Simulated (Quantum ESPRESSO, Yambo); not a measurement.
# Quasiparticle gap of MoSeS (2H monolayer (Janus)) in Yambo, part 3 of 3

Wanted: ground state, empty states, screening and self-energy for MoSeS (2H monolayer (Janus)).

Quantum ESPRESSO 7.5 and Yambo 5.3.0; PBE and many-body steps on it, plane waves. Known limits of the many-body steps: not at the basis limit; no spin-orbit coupling.

So far. Step 3 (Bands along the symmetry lines): The gap is 1.560 eV, as in the run before at this level. Step 4 (Empty states on the mesh, 9×9×1 mesh, 306 bands): On this mesh the gap is 1.560 eV.

## (6) Screening and self-energy, 9×9×1 mesh, 154 bands, screening to 142.9 eV

G0W0 replaces the xc potential by the self-energy, built once from these orbitals. Only a window of levels is corrected, while the sums run over the empty bands that the input names.

This step: G0W0 on PBE, plane waves, norm-conserving pseudopotentials.

Input file gw2.in:

```
HF_and_locXC
gw0
dyson
ppa
em1d
rim_cut
rim_w
RandQpts= 3000000
RandGvec= 100 RL
CUTGeo= "slab z"
RandGvecW= 9 RL
EXXRLvcs= 104 Ry
VXCRLvcs= 416 Ry
Chimod= "HARTREE"
% BndsRnXp
 1 | 154 |
%
NGsBlkXp= 10.5 Ry
% LongDrXp
 1 | 1 | 0 |
%
% GbndRnge
 1 | 154 |
%
DysSolver= "n"
ExtendOut
PPAPntXp= 27.21138 eV
% QPkrange
 1 | 1 | 21 | 24 |
 12 | 12 | 21 | 24 |
%
```

Command:

```sh
$ OMP_NUM_THREADS=1 mpirun -n 8 yambo -F gw2.in -J gw2 -C gw2 > gw2.log
```

The program printed:

```text
 Yambo, version 5.3.0

 [02] CORE Variables Setup
 =========================

  [... cell, symmetries and grids as in the set-up ...]

  [02.05] Energies & Occupations
  ==============================

  [X] === General ===
  [X] Electronic Temperature                        :  0.000000  0.000000 [eV K]
  [X] Bosonic    Temperature                        :  0.000000  0.000000 [eV K]
  [X] Finite Temperature mode                       : no
  [X] El. density                                   :  0.30025E+24 [cm-3]
  [X] Fermi Level                                   :  1.149714 [eV]

  [X] === Gaps and Widths ===
  [X] Conduction Band Min                           :  1.559725 [eV]
  [X] Valence Band Max                              :  0.000000 [eV]
  [X] Filled Bands                                  :  22
  [X] Empty Bands                                   :   23  306
  [X] Direct Gap                                    :  1.565663 [eV]
  [X] Direct Gap localized at k                     :  12
  [X] Indirect Gap                                  :  1.559725 [eV]
  [X] Indirect Gap between kpts                     :   1  12
  [X] Last valence band width                       :  0.883112 [eV]
  [X] 1st conduction band width                     :  1.241595 [eV]

 [03] Transferred momenta grid and indexing
 ==========================================

 IBZ Q-points                                      :  12
 BZ  Q-points                                      :   81

 K/Q-points units:
 rlu = crystal or reduced units; cc = cartesian coordinates; iku = interal k-units

 Q [ 1]         [rlu]:  0.000000  0.000000  0.000000
 Q [ 2]         [rlu]: -0.37248E-18  0.11111       0.0000
 Q [ 3]         [rlu]: -0.74497E-18  0.22222       0.0000
 Q [ 4]         [rlu]: -0.11175E-17  0.33333       0.0000
 Q [ 5]         [rlu]: -0.14899E-17  0.44444       0.0000
 Q [ 6]         [rlu]:  0.111111  0.111111  0.000000
 Q [ 7]         [rlu]:  0.111111  0.222222  0.000000
 Q [ 8]         [rlu]:  0.111111  0.333333  0.000000
 Q [ 9]         [rlu]:  0.111111  0.444444  0.000000
 Q [10]         [rlu]:  0.222222  0.222222  0.000000
 Q [11]         [rlu]:  0.222222  0.333333  0.000000
 Q [12]         [rlu]:  0.333333  0.333333  0.000000

 [04] Coloumb potential Random Integration (RIM)
 ===============================================

 Performing RIM of v_slab

  [04.01] RIM initialization
  ==========================

  * Diagonal components only detected *

  8 x (sBL volume)        :  0.024773 [a.u.]
  sBZ random points       :  3000000
  Points outside the sBZ  :  24001124
  RL volume               :  0.250822 [a.u.]
  Integrated volume       :  0.250811 [a.u.]

  [04.02] RIM integrals
  =====================

  Gamma point sphere radius             :  0.030800 [a.u.]
  Points outside the sphere             :  2398760
  [Int_sBZ(q=0) 1/q^2]*(Vol_sBZ)^(-1/3) =:  7.357324
                                 should be <:  7.795600

  Summary of Coulomb integrals for non-metallic bands |Q|[au] RIM/Bare

  Q [1] 0.100000E-4 0.943779 * Q [2] 0.131173 0.942365
  Q [6] 0.227199 1.005655 * Q [3] 0.262346 1.011400
  Q [7] 0.347051 1.013540 * Q [4] 0.393519 1.012379
  Q [10] 0.454397 1.010283 * Q [8] 0.472951 1.009718
  Q [5] 0.524692 1.008232 * Q [11] 0.571770 1.007012
  Q [9] 0.601111 1.006407 * Q [12] 0.681596 1.004993
  Non-periodic chartesian directions : none
  Optical renormalization            :  30.23562 [au]
  Polarizability dimension           : length

 [05] Coloumb potential CutOffslab
 =================================

 Cut directionsZ
 Slab Cutoff:Z
 Symmetry test passed : yes

 [WARNING] [Xp] User bands 1-154 break level degeneracy

 [06] Dipoles
 ============

  [06.01] Setup: observables and procedures
  =========================================

  [WARNING] [x,Vnl] slows the Dipoles computation. To neglect it rename the ns.kb_pp file

 [07] Dynamic Dielectric Matrix (PPA)
 ====================================

 [SLK-Inversion]  Pools        :  2
 [SLK-Inversion]  BLACS grid   :  2  2

 [WR./gw2//ndb.pp]---------------------------------------------------------------
  Brillouin Zone Q/K grids (IBZ/BZ)                :   12   81   12   81
  RL vectors                                       :  21345 [WF]
  Coulomb cutoff potential                         : slab z
  Electronic Temperature                           :  0.000000 [K]
  Bosonic    Temperature                           :  0.000000 [K]
  PPA    diel. fun.  energies                      : Perdew, Burke & Ernzerhof(X)+Perdew, Burke & Ernzerhof(C)
  wavefunctions                                    : Perdew, Burke & Ernzerhof(X)+Perdew, Burke & Ernzerhof(C)
  Global Gauge                                     : length
  X matrix size                                    :   553
  X band range                                     :    1  154
  X e/h energy range                               : -1.000000 -1.000000 [eV]
  X Time ordering                                  : R
  X Hxc Kernel                                     : HARTREE
  X Drude frequency                                :  0.000000  0.000000
  X poles                                          :  100.0000 [o/o]
  RL vectors in the sum                            :  21345
  [r,Vnl] included                                 : yes
  Field direction                                  :  0.707107E-5  0.707107E-5   0.00000
  BZ energy Double Grid                            : no
  BZ energy DbGd points                            : 0
  BZ Q point size factor                           : -1.000000
  X Optical Averaged directions                    : none

 [08] Local Exchange-Correlation + Non-Local Fock
 ================================================

 [VXC] Plane waves :  141473
 [EXS] Plane waves :  17607

 QP @ state[ 1 ] K range:  1  1
 QP @ state[ 1 ] b range:  21  24
 QP @ state[ 2 ] K range:  12  12
 QP @ state[ 2 ] b range:  21  24

 [xc] Functional : Perdew, Burke & Ernzerhof(X)+Perdew, Burke & Ernzerhof(C)
 [xc] LIBXC used to calculate xc functional
  PP Number of Atomic Species                      :  3
  NLCC RL compoments                               :  141473
  PP Number of Atomic Species                      :  3
  NLCC RL compoments                               :  141473

 [xc] E_xc :  -35.40882 [Ha]
      E_xc :  -70.81763 [Ry]

  Local XC kind (lXC) : Perdew, Burke & Ernzerhof(X)+Perdew, Burke & Ernzerhof(C)
  Non-Local XC kind (nlXC) : Hartree-Fock

  Corrections @ K [1] :  [eV]
 <21|nlXC|21> = -18.04762 -0.54065E-17 <21|lXC|21> = -16.63590  0.18882E-15
 <22|nlXC|22> = -16.30883 -0.92411E-18 <22|lXC|22> = -15.27130  0.000000
 <23|nlXC|23> = -11.34674 -0.97560E-18 <23|lXC|23> = -15.76182 -0.56645E-15
 <24|nlXC|24> = -11.34673  0.82234E-18 <24|lXC|24> = -15.76182  0.18882E-15

  Corrections @ K [12] :  [eV]
 <21|nlXC|21> = -17.86838  0.21745E-17 <21|lXC|21> = -14.94061  0.000000
 <22|nlXC|22> = -16.77314 -0.17028E-17 <22|lXC|22> = -16.36987  0.000000
 <23|nlXC|23> = -13.48227 -0.17398E-18 <23|lXC|23> = -17.55933 -0.94408E-16
 <24|nlXC|24> = -10.74070  0.71454E-18 <24|lXC|24> = -15.54089 -0.94408E-16

  [08.01] Hartree-Fock occupations report
  =======================================

  [Hartree-Fock] === General ===
  [Hartree-Fock] Electronic Temperature             :  0.000000  0.000000 [eV K]
  [Hartree-Fock] Bosonic    Temperature             :  0.000000  0.000000 [eV K]
  [Hartree-Fock] Finite Temperature mode            : no
  [Hartree-Fock] El. density                        :  0.30025E+24 [cm-3]
  [Hartree-Fock] Fermi Level                        :  1.149714 [eV]

  [Hartree-Fock] === Gaps and Widths ===
  [Hartree-Fock] Conduction Band Min                :  1.789547 [eV]
  [Hartree-Fock] Valence Band Max                   : -0.078765 [eV]
  [Hartree-Fock] Filled Bands                       :  22
  [Hartree-Fock] Empty Bands                        :   23  306
  [Hartree-Fock] Direct Gap                         :  2.121021 [eV]
  [Hartree-Fock] Direct Gap localized at k          :  11
  [Hartree-Fock] Indirect Gap                       :  1.868312 [eV]
  [Hartree-Fock] Indirect Gap between kpts          :   2   7
  [Hartree-Fock] Last valence band width            :  0.958758 [eV]
  [Hartree-Fock] 1st conduction band width          :  5.426855 [eV]

 [09] Dyson equation: Newton solver
 ==================================

  [09.01] RIM-W interpolation
  ===========================

  [WARNING] RIM-W works only for 2D semiconductors with slab cutoff
  Found compatible q grid: 2D
  q_min[ 1 ]:  0.11111      0.64209E-11   0.0000     [rlu]
   0.111111  0.055556  0.000000 [iku]
  q_min[ 2 ]:  0.37248E-18  0.11111       0.0000     [rlu]
  -0.39452E-11  0.11111       0.0000     [iku]
  G-vectors :   9
  G-vectors loaded:   61
  Number of interpolated frequencies:  2

  Evaluating coefficients q = 0
  Evaluating coefficients q = 0

  [09.02] RIM-W integrals
  =======================

  8 x (sBL volume)        :  0.024773 [a.u.]
  sBZ random points       :  3000000
  Points outside the sBZ  :  24001124
  RL volume               :  0.250822 [a.u.]
  Integrated volume       :  0.250811 [a.u.]

  [09.03] RIM integrals
  =====================

  Comparison between head Wc = W - v averages: < Wc > [au] RIM-W/RIM

   < -Wc [Q = 1] > 0.291947E-1 0.462065E-4 * < -Wc [Q = 2] > 0.005378 0.005266
   < -Wc [Q = 3] > 0.001128 0.001111 * < -Wc [Q = 4] > 0.409743E-3 0.406240E-3
   < -Wc [Q = 5] > 0.193200E-3 0.192141E-3 * < -Wc [Q = 6] > 0.001593 0.001565
   < -Wc [Q = 7] > 0.564386E-3 0.558868E-3 * < -Wc [Q = 8] > 0.254718E-3 0.253230E-3
   < -Wc [Q = 9] > 0.134117E-3 0.133569E-3 * < -Wc [Q = 10] > 0.283318E-3 0.281645E-3
   < -Wc [Q = 11] > 0.154226E-3 0.153623E-3 * < -Wc [Q = 12] > 0.952712E-4 0.949956E-4

  Comparison between head Wc = W - v averages: < Wc > [au] RIM-W/RIM

   < -Wc [G = 1,G`=0] > 0.291947E-1 0.462065E-4 * < -Wc [G = 2,G`=0] >-0.001334 0.000000
   < -Wc [G = 3,G`=0] >-0.001334 0.000000 * < -Wc [G = 4,G`=0] >-0.109982E-4  0.00000
   < -Wc [G = 5,G`=0] >-0.109979E-4  0.00000 * < -Wc [G = 6,G`=0] > 0.105248E-3  0.00000
   < -Wc [G = 7,G`=0] > 0.105248E-3  0.00000 * < -Wc [G = 8,G`=0] >-0.123638E-4  0.00000
   < -Wc [G = 9,G`=0] >-0.123639E-4  0.00000

 [10] G0W0 (W PPA)
 =================

 [  GW  ] Bands range     :    1  154
 [GW/PPA] G damping       :  0.100000 [eV]

 QP @ state[ 1 ] K range:  1  1
 QP @ state[ 1 ] b range:  21  24
 QP @ state[ 2 ] K range:  12  12
 QP @ state[ 2 ] b range:  21  24

  Sc/G bands                                       :    1  154
  Sc/G damping                                     :  0.100000 ev
  Sc bands terminator                              : no
  Sx RL components                                 :  17607

  QP @ state[ 1 ] K range                          :  1  1
  QP @ state[ 1 ] b range                          :  21  24
  QP @ state[ 2 ] K range                          :  12  12
  QP @ state[ 2 ] b range                          :  21  24
  GF energies kind                                 : Perdew, Burke & Ernzerhof(X)+Perdew, Burke & Ernzerhof(C)
  GF WF`s kind                                     : Perdew, Burke & Ernzerhof(X)+Perdew, Burke & Ernzerhof(C)
  Xs energies kind                                 : Perdew, Burke & Ernzerhof(X)+Perdew, Burke & Ernzerhof(C)
  Xs WF`s kind                                     : Perdew, Burke & Ernzerhof(X)+Perdew, Burke & Ernzerhof(C)

 [14] Game Over & Game summary
```

Numbers from this step:

- G0W0 gap on the points computed: 2.430 eV
- starting gap on the mesh: 1.560 eV
- k of the valence top: 0.3333, 0.3333, 0
- k of the conduction bottom: 0.3333, 0.3333, 0
- least direct G0W0 gap on the computed points: 2.430 eV
- Z at the valence top: 0.7468
- Z at the conduction bottom: 0.7414

The gap on the mesh goes from 1.56 eV to 2.43 eV, a correction of +0.87 eV.

Limits: finite bands, cutoff and mesh; no spin-orbit coupling. v1 is the top filled band, c1 the lowest empty one. Levels before and after the correction, in eV, zero at the valence-band top of each column:

|  | conduction bottom | valence top |
| --- | --- | --- |
| Kohn-Sham | 1.56 | 0.00 |
| G0W0 | 2.43 | 0.00 |

|  | level | energy (eV) |
| --- | --- | --- |
| Kohn-Sham | (0.333 0.333 0) v2 | -2.089 |
| Kohn-Sham | (0.333 0.333 0) v1 | -0.006 |
| Kohn-Sham | (0.333 0.333 0) c1 | 1.560 |
| Kohn-Sham | (0.333 0.333 0) c2 | 2.838 |
| G0W0 | (0.333 0.333 0) v2 | -2.543 |
| G0W0 | (0.333 0.333 0) v1 | 0.000 |
| G0W0 | (0.333 0.333 0) c1 | 2.430 |
| G0W0 | (0.333 0.333 0) c2 | 3.638 |

## (7) Where the time went

Times are wall times on the hardware named with each run, good to a factor of about two.

| step | time | memory (GiB) |
| --- | --- | --- |
| ground state | 31 s | 1.3 |
| bands along the symmetry lines | 12 s | 1.1 |
| empty states on the mesh | 2 min | 2.3 |

## (8) Outcome

- PBE gap: 1.56 eV, indirect (only 6 meV under the direct gap)
- G0W0 gap on the mesh: 2.43 eV
- GW settings: 9×9×1 mesh, 154 bands, screening to 142.9 eV, Godby-Needs plasmon pole
- known limits: not at the basis limit; no spin-orbit coupling

What this shows: G0W0 moves the gap on the mesh from 1.56 eV to 2.43 eV (+0.87 eV), with Z of 0.75 and 0.74 at the edges. Only 2 of the mesh's irreducible points were corrected, so a valley elsewhere could overtake. The dearest step here is «screening and self-energy». Against experiment, by G0W0@PBE: the direct gap of 2.43 eV lies +0.68 eV from the measured 1.755 eV (exciton, 77 K, on SiO2/Si, 2021). An exciton line or allowed optical edge lies below the quasiparticle gap by the binding energy; a forbidden edge can push the onset above it. The computed sheet is free-standing; a substrate or cover screens it further and lowers both gap and binding, while the exciton line moves little. The calculation has static nuclei and no excitons; a measured gap holds zero-point and thermal motion, which mostly lowers it. Bands and cutoff are finite, so the gap is not at the basis limit. The miss can reach some tenths of an eV and take either sign; the mesh is an error of its own. In the G0W0 run levels were corrected at 2 k points alone, so a gap called «on the mesh» is the least over those, and an edge elsewhere would be missed. The many-body steps are scalar-relativistic: spin-orbit coupling is not in them.

[Paths, hosts, dates, memory and timing lines, banners, echoed tables and standing remarks are left out of the program output.]

[Logs are printed without paths, hosts, clocks, repeated set-up lines and the standing remarks that a program may print on its own settings, such as how far it seeks lower states.]

[Runs of the session that timed out or met a known fault of the program may be left out.]

[Hosts, paths, dates, database ids (printed as entryN), source tags and the programs' standing remarks are cut or masked in the printed files.]
